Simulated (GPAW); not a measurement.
# Work function of Hf2CS2 MXene monolayer at several levels

Wanted: work functions and dipole of Hf2CS2 MXene monolayer, with the cost of each level.

Method: GPAW, PAW setups; layer in a repeated cell with vacuum, relaxation of atoms and in-plane cell, in the first sound run; inputs show where later runs differ, in GPAW 26.7.0.

## Step 1: Starting point

The cell holds 5 atoms: 2 S, 2 Hf and 1 C. Cell: a = 3.289 Å, b = 3.289 Å, c = 22.220 Å, α = 90.0°, β = 90.0°, γ = 120.0°. Vacuum lies along c.

## Step 2: Relaxing the atoms

Forces are removed first; all later runs use this geometry.

File run.py:

```python
import json
import numpy as np
from ase import Atoms
from ase.filters import FrechetCellFilter
from ase.optimize import BFGS
from gpaw import GPAW, PW

slab = Atoms(
    ['S', 'Hf', 'C', 'Hf', 'S'],
    positions=[
        [-0.00000, 1.89891, 8.00000],
        [1.64450, 0.94945, 9.81240],
        [0.00000, 0.00000, 11.11015],
        [-0.00000, 1.89891, 12.40790],
        [1.64450, 0.94945, 14.22030]],
    cell=[[3.289, 0.0, 0.0], [-1.6445, 2.84836, 0.0], [0.0, 0.0, 22.2203]],
    pbc=[True, True, True])

slab.calc = GPAW(mode=PW(600), xc='PBE', kpts={'size': (12, 12, 1), 'gamma': True},
                 occupations={'name': 'fermi-dirac', 'width': 0.05}, nbands='160%',
                 convergence={'density': 1e-05}, maxiter=200,
                 symmetry={'tolerance': 1e-3}, txt='slab.txt')
result = {}
# The in-plane cell is free; stress needs a cell that repeats along all three vectors
path = []
opt = BFGS(FrechetCellFilter(slab, mask=[1, 1, 0, 0, 0, 1]), maxstep=0.2)
opt.attach(lambda: path.append((slab.get_potential_energy(), slab.positions.tolist(), slab.get_forces().tolist())))
result['relaxed'] = bool(opt.run(fmax=0.02, steps=45))
result['path'] = path
result['cell'] = slab.cell.tolist()
print('in-plane lattice', slab.cell.cellpar().round(4)[[0, 1, 5]])
energy = slab.get_potential_energy()
fermi = slab.calc.get_fermi_level()
v = slab.calc.get_electrostatic_potential().mean((0, 1)) - fermi
n = slab.calc.get_pseudo_density().mean((0, 1))
L = slab.cell[2, 2]
z = np.arange(len(v)) * L / len(v)
low, high = slab.positions[:, 2].min(), slab.positions[:, 2].max()
below, above = np.interp([low - 5.8, high + 5.8], z, v)
slopes = [np.interp(x, z, np.gradient(v, z)) for x in (low - 5.8, high + 5.8)]
eps = np.array([[slab.calc.get_eigenvalues(k, s) for k in range(len(slab.calc.get_ibz_k_points()))]
                for s in range(slab.calc.get_number_of_spins())]) - fermi
top, bottom = eps[eps < 0].max(), eps[eps > 0].min()
dipole = slab.get_dipole_moment()[2]
print(f'energy {energy:.4f} eV, Fermi level {fermi:.4f} eV, dipole {dipole:.5f} e A')
print(f'potential 5.8 A off the faces, from the Fermi level: lower {below:.4f} eV, upper {above:.4f} eV')
print(f'slope of the potential there: lower {slopes[0]:.5f}, upper {slopes[1]:.5f} eV/A')
print(f'nearest levels on the mesh: {top:.4f} and {bottom:.4f} eV')
print('magnetic moment', round(slab.get_magnetic_moment(), 3))
result.update(energy=energy, fermi=fermi, dipole=dipole, below=below, above=above, slopes=slopes, edges=[top, bottom],
              z=z.tolist(), v=v.tolist(), n=n.tolist(), positions=slab.positions.tolist(),
              forces=slab.get_forces(apply_constraint=False).tolist(), moments=slab.get_magnetic_moments().tolist())
json.dump(result, open('result.json', 'w'))
```

Started as:

```console
> OMP_NUM_THREADS=1 OPENBLAS_NUM_THREADS=1 python run.py
```

The log of the run:

```text
Step          Energy          fmax
BFGS:    0      -37.902075        2.053551
BFGS:    1      -38.094435        1.385259
BFGS:    2      -38.307866        1.228429
BFGS:    3      -38.355316        0.814918
BFGS:    4      -38.454672        0.543569
BFGS:    5      -38.529280        0.526220
BFGS:    6      -38.552823        0.299276
BFGS:    7      -38.557020        0.153023
BFGS:    8      -38.558844        0.125790
BFGS:    9      -38.560730        0.129399
BFGS:   10      -38.561517        0.059205
BFGS:   11      -38.561642        0.009056
in-plane lattice [  3.4417   3.4417 120.    ]
energy -38.5591 eV, Fermi level -0.9318 eV, dipole -0.00018 e A
potential 5.8 A off the faces, from the Fermi level: lower 6.2098 eV, upper 6.2098 eV
slope of the potential there: lower 0.00004, upper -0.00004 eV/A
nearest levels on the mesh: -0.0637 and 0.1283 eV
magnetic moment 0.0
```

Wall time 8.6 min (1 thread of INTEL XEON PLATINUM 8581C at 2.10GHz (Emerald Rapids), shared host); peak memory 0.51 GiB.

Numbers from this step:

```
dipole along the normal                    : -1.77e-4 e·Å
levels nearest the Fermi level on the mesh : -0.06371, 0.1283 eV from the Fermi level
```

The electrostatic potential energy of an electron (without an applied field's), less the Fermi level, planar mean oscillates, so the rows of the table below give means over windows of 1.76 Å about each position, cut where the curve ends. Its maxima inside the range that stand out by 2 % of the span (Å: eV): 8.9: -5.11, 10.7: -5.19, 11.6: -5.19, 13.3: -5.11. Its minima: 8.3: -14.8, 9.8: -19.0, 11.1: -8.98, 12.4: -19.0, 13.9: -14.8.

Electrostatic potential energy of an electron (without an applied field's), less the Fermi level, planar mean against z; means over each step:

```
z (Å)  electrostatic potential energy of an electron (without an applied field's), less the Fermi level, planar mean (eV)
 0.88                                                                                                                6.21
 2.64                                                                                                                6.21
 4.40                                                                                                                6.21
 6.16                                                                                                                6.04
 7.92                                                                                                               -4.93
 9.68                                                                                                               -11.8
11.44                                                                                                               -8.51
13.20                                                                                                               -11.5
14.96                                                                                                                1.32
16.72                                                                                                                6.19
18.48                                                                                                                6.21
20.24                                                                                                                6.21
22.00                                                                                                                6.21
```

Pseudo valence density, planar mean against z:

```
z (Å)  pseudo valence density, planar mean (e/Å³)
    5                                      8.4e-5
    6                                     0.00196
    7                                      0.0511
    8                                       0.363
    9                                       0.419
   10                                       0.867
   11                                       0.445
   12                                       0.613
   13                                       0.504
   14                                       0.362
   15                                      0.0979
   16                                     0.00412
   17                                      1.7e-4
   18                                      7.3e-6
```

The relaxation lowered the energy of the cell by 0.666 eV (energies extrapolated to zero smearing; the optimiser's log prints free energies). The largest force left on a free atom is 0.0091 eV/Å.

## Step 3: Plane waves, PBE

With the geometry fixed, the planar mean of the potential gives the vacuum level on each side.

This step: GPAW, PAW setups; slab in vacuum (GPAW 26.7.0).

The cell differs from the one that the last finished run ended in (c 22.220 → 21.760 Å).

run.py: that of step 2 with these lines changed.

```diff
@@ -3,4 +3,2 @@
 from ase import Atoms
-from ase.filters import FrechetCellFilter
-from ase.optimize import BFGS
 from gpaw import GPAW, PW
@@ -10,23 +8,16 @@
     positions=[
-        [-0.00000, 1.89891, 8.00000],
-        [1.64450, 0.94945, 9.81240],
-        [0.00000, 0.00000, 11.11015],
-        [-0.00000, 1.89891, 12.40790],
-        [1.64450, 0.94945, 14.22030]],
-    cell=[[3.289, 0.0, 0.0], [-1.6445, 2.84836, 0.0], [0.0, 0.0, 22.2203]],
-    pbc=[True, True, True])
+        [0.00000, 1.98705, 8.00000],
+        [1.72084, 0.99352, 9.55482],
+        [0.00000, 0.00000, 10.87979],
+        [0.00000, 1.98705, 12.20476],
+        [1.72084, 0.99352, 13.75958]],
+    cell=[[3.44167, -0.0, 0.0], [-1.72084, 2.98058, 0.0], [0.0, 0.0, 21.7596]],
+    pbc=[True, True, False])
 
-slab.calc = GPAW(mode=PW(600), xc='PBE', kpts={'size': (12, 12, 1), 'gamma': True},
+slab.calc = GPAW(mode=PW(500), xc='PBE', kpts={'size': (12, 12, 1), 'gamma': True},
                  occupations={'name': 'fermi-dirac', 'width': 0.05}, nbands='160%',
                  convergence={'density': 1e-05}, maxiter=200,
+                 poissonsolver={'dipolelayer': 'xy'},
                  symmetry={'tolerance': 1e-3}, txt='slab.txt')
 result = {}
-# The in-plane cell is free; stress needs a cell that repeats along all three vectors
-path = []
-opt = BFGS(FrechetCellFilter(slab, mask=[1, 1, 0, 0, 0, 1]), maxstep=0.2)
-opt.attach(lambda: path.append((slab.get_potential_energy(), slab.positions.tolist(), slab.get_forces().tolist())))
-result['relaxed'] = bool(opt.run(fmax=0.02, steps=45))
-result['path'] = path
-result['cell'] = slab.cell.tolist()
-print('in-plane lattice', slab.cell.cellpar().round(4)[[0, 1, 5]])
 energy = slab.get_potential_energy()
```

The log of the run:

```text
energy -38.5467 eV, Fermi level -0.8205 eV, dipole -0.00049 e A
potential 5.8 A off the faces, from the Fermi level: lower 6.2077 eV, upper 6.2132 eV
slope of the potential there: lower 0.00002, upper -0.00002 eV/A
nearest levels on the mesh: -0.0637 and 0.1282 eV
magnetic moment 0.0
```

The job ended after 51 s (1 thread; peak memory 0.28 GiB).

This step gave:

* dipole along the normal: -4.93e-4 e·Å
* levels nearest the Fermi level on the mesh: -0.06368, 0.1282 eV from the Fermi level
* upper work function: 6.213 eV
* lower work function: 6.208 eV

The electrostatic potential energy of an electron (without an applied field's), less the Fermi level, planar mean oscillates, so the rows of the table below give means over windows of 1.72 Å about each position, cut where the curve ends. Its maxima inside the range that stand out by 2 % of the span (Å: eV): 8.7: -5.16, 10.4: -5.20, 11.3: -5.19, 13.1: -5.16. Its minima: 8.0: -14.8, 9.5: -19.0, 10.9: -8.98, 12.2: -19.0, 13.8: -14.8.

Table of electrostatic potential energy of an electron (without an applied field's), less the Fermi level, planar mean by z; means over each step:

```
z (Å)  electrostatic potential energy of an electron (without an applied field's), less the Fermi level, planar mean (eV)
 0.86                                                                                                                6.21
 2.58                                                                                                                6.21
 4.30                                                                                                                6.21
 6.02                                                                                                                5.98
 7.74                                                                                                               -5.35
 9.46                                                                                                               -11.9
11.18                                                                                                               -8.22
12.90                                                                                                               -11.5
14.62                                                                                                               0.157
16.34                                                                                                                6.18
18.06                                                                                                                6.21
19.78                                                                                                                6.21
21.50                                                                                                                6.21
```

Table of pseudo valence density, planar mean by z:

z (Å), pseudo valence density, planar mean (e/Å³) and a bar:
```
        4       0.00 
        5       0.00 
        6       0.00 
        7       0.10 ####
        8       0.36 ############
        9       0.51 #################
       10       0.61 #####################
       11       0.44 ###############
       12       0.88 ##############################
       13       0.42 ##############
       14       0.36 ############
       15       0.05 ##
       16       0.00 
       17       0.00
```

The potential is flat to 2.2e-5 eV/Å where it is read, so the vacuum is wide enough.

## Step 4: OptPBE vdW: xc = "optPBE-vdW"

The same geometry under optPBE-vdW, to see how far the functional moves the levels against the vacuum (the van der Waals functionals take revPBE setups).

run.py: that of step 3 with these lines changed.

```diff
@@ -16,3 +16,3 @@
 
-slab.calc = GPAW(mode=PW(500), xc='PBE', kpts={'size': (12, 12, 1), 'gamma': True},
+slab.calc = GPAW(mode=PW(500), xc='optPBE-vdW', kpts={'size': (12, 12, 1), 'gamma': True},
                  occupations={'name': 'fermi-dirac', 'width': 0.05}, nbands='160%',
```

The log of the run:

```text
energy -85.3457 eV, Fermi level -0.9389 eV, dipole -0.00049 e A
potential 5.8 A off the faces, from the Fermi level: lower 6.4015 eV, upper 6.4070 eV
slope of the potential there: lower 0.00002, upper -0.00002 eV/A
nearest levels on the mesh: -0.0500 and 0.0942 eV
magnetic moment 0.0
```

It took 66 s on 1 thread; peak memory 0.48 GiB.

This step gave:

* levels nearest the Fermi level on the mesh: -0.04998, 0.09422 eV from the Fermi level
* upper work function: 6.407 eV
* lower work function: 6.401 eV

Electrostatic potential energy of an electron (without an applied field's), less the Fermi level, planar mean against z:

z (Å), electrostatic potential energy of an electron (without an applied field's), less the Fermi level, planar mean (eV) and a bar from the least value:
```
      0.0        6.4 ##############################
      0.5        6.4 ##############################
      1.0        6.4 ##############################
      1.5        6.4 ##############################
      2.0        6.4 ##############################
      2.5        6.4 ##############################
      3.0        6.4 ##############################
      3.5        6.4 ##############################
      4.0        6.4 ##############################
      4.5        6.4 ##############################
      5.0        6.4 ##############################
      5.5        6.4 ##############################
      6.0        6.3 ##############################
      6.5        6.0 ##############################
      7.0        4.5 ############################
      7.5       -2.2 ####################
      8.0      -14.8 #####
      8.5       -6.2 ###############
      9.0       -8.9 ############
      9.5      -18.9 
     10.0      -11.3 #########
     10.5       -5.4 ################
     11.0       -8.2 #############
     11.5       -6.3 ###############
     12.0      -16.9 ##
     12.5      -15.1 ####
     13.0       -5.5 ################
     13.5      -10.9 #########
     14.0       -9.8 ###########
     14.5        2.2 #########################
     15.0        5.5 #############################
     15.5        6.2 ##############################
     16.0        6.4 ##############################
     16.5        6.4 ##############################
     17.0        6.4 ##############################
     17.5        6.4 ##############################
     18.0        6.4 ##############################
     18.5        6.4 ##############################
     19.0        6.4 ##############################
     19.5        6.4 ##############################
     20.0        6.4 ##############################
     20.5        6.4 ##############################
     21.0        6.4 ##############################
     21.5        6.4 ##############################
```

Table of pseudo valence density, planar mean by z:

```
z (Å)  pseudo valence density, planar mean (e/Å³)
    4                                      1.1e-5
    5                                      2.3e-4
    6                                     0.00452
    7                                       0.103
    8                                       0.357
    9                                       0.511
   10                                       0.608
   11                                       0.446
   12                                       0.879
   13                                       0.423
   14                                       0.362
   15                                      0.0501
   16                                     0.00218
   17                                      1.1e-4
   18                                      5.3e-6
```

Force by atom:

```
atom  x (eV/Å)  y (eV/Å)  z (eV/Å)   size
  S1     0.000     0.000    -0.183  0.183
 Hf2     0.000     0.000    -0.011  0.011
  C3     0.000     0.000     0.000  0.000
 Hf4     0.000     0.000     0.011  0.011
  S5     0.000     0.000     0.183  0.183
```

The upper face's work function is 6.407 eV, against 6.213 eV in the first plane-wave PBE run at this geometry.

## Step 5: Self-consistent run: xc = "LDA"

The same geometry under LDA, to see how far the functional moves the levels against the vacuum.

run.py: that of step 4 with these lines changed.

```diff
@@ -16,3 +16,3 @@
 
-slab.calc = GPAW(mode=PW(500), xc='optPBE-vdW', kpts={'size': (12, 12, 1), 'gamma': True},
+slab.calc = GPAW(mode=PW(500), xc='LDA', kpts={'size': (12, 12, 1), 'gamma': True},
                  occupations={'name': 'fermi-dirac', 'width': 0.05}, nbands='160%',
```

The log of the run:

```text
energy -42.3060 eV, Fermi level -1.0916 eV, dipole -0.00049 e A
potential 5.8 A off the faces, from the Fermi level: lower 6.4499 eV, upper 6.4555 eV
slope of the potential there: lower 0.00002, upper -0.00002 eV/A
nearest levels on the mesh: -0.0798 and 0.1383 eV
magnetic moment 0.0
```

The job ended after 51 s (1 thread; peak memory 0.28 GiB).

Numbers from this step:

```yaml
levels_nearest_the_fermi_level_on_the_mesh: -0.07983, 0.1383 eV from the Fermi level
upper_work_function: 6.455 eV
lower_work_function: 6.450 eV
```

The upper face's work function is 6.455 eV, against 6.213 eV in the first plane-wave PBE run at this geometry.

## Step 6: Self-consistent run: xc = "vdW-DF2"

The same geometry under vdW-DF2, to see how far the functional moves the levels against the vacuum (the van der Waals functionals take revPBE setups).

run.py: that of step 5 with these lines changed.

```diff
@@ -16,3 +16,3 @@
 
-slab.calc = GPAW(mode=PW(500), xc='LDA', kpts={'size': (12, 12, 1), 'gamma': True},
+slab.calc = GPAW(mode=PW(500), xc='vdW-DF2', kpts={'size': (12, 12, 1), 'gamma': True},
                  occupations={'name': 'fermi-dirac', 'width': 0.05}, nbands='160%',
```

The log of the run:

```text
energy -389.8225 eV, Fermi level -0.9628 eV, dipole -0.00049 e A
potential 5.8 A off the faces, from the Fermi level: lower 6.5150 eV, upper 6.5205 eV
slope of the potential there: lower 0.00001, upper -0.00001 eV/A
nearest levels on the mesh: -0.0247 and 0.0486 eV
magnetic moment 0.0
```

Run time: 63 s. Hardware: 1 thread; peak memory 0.48 GiB.

This step gave:

```
levels nearest the Fermi level on the mesh : -0.02470, 0.04864 eV from the Fermi level
upper work function                        : 6.520 eV
lower work function                        : 6.515 eV
```

The upper face's work function is 6.520 eV, against 6.213 eV in the first plane-wave PBE run at this geometry.

(Part 1 of 2 ends here.)

[Logs are printed without paths, hosts, clocks, repeated set-up lines and the standing remarks that a program may print on its own settings, such as how far it seeks lower states.]

[Hosts, paths, dates, database ids (printed as entryN), source tags and the programs' standing remarks are cut or masked in the printed files.]
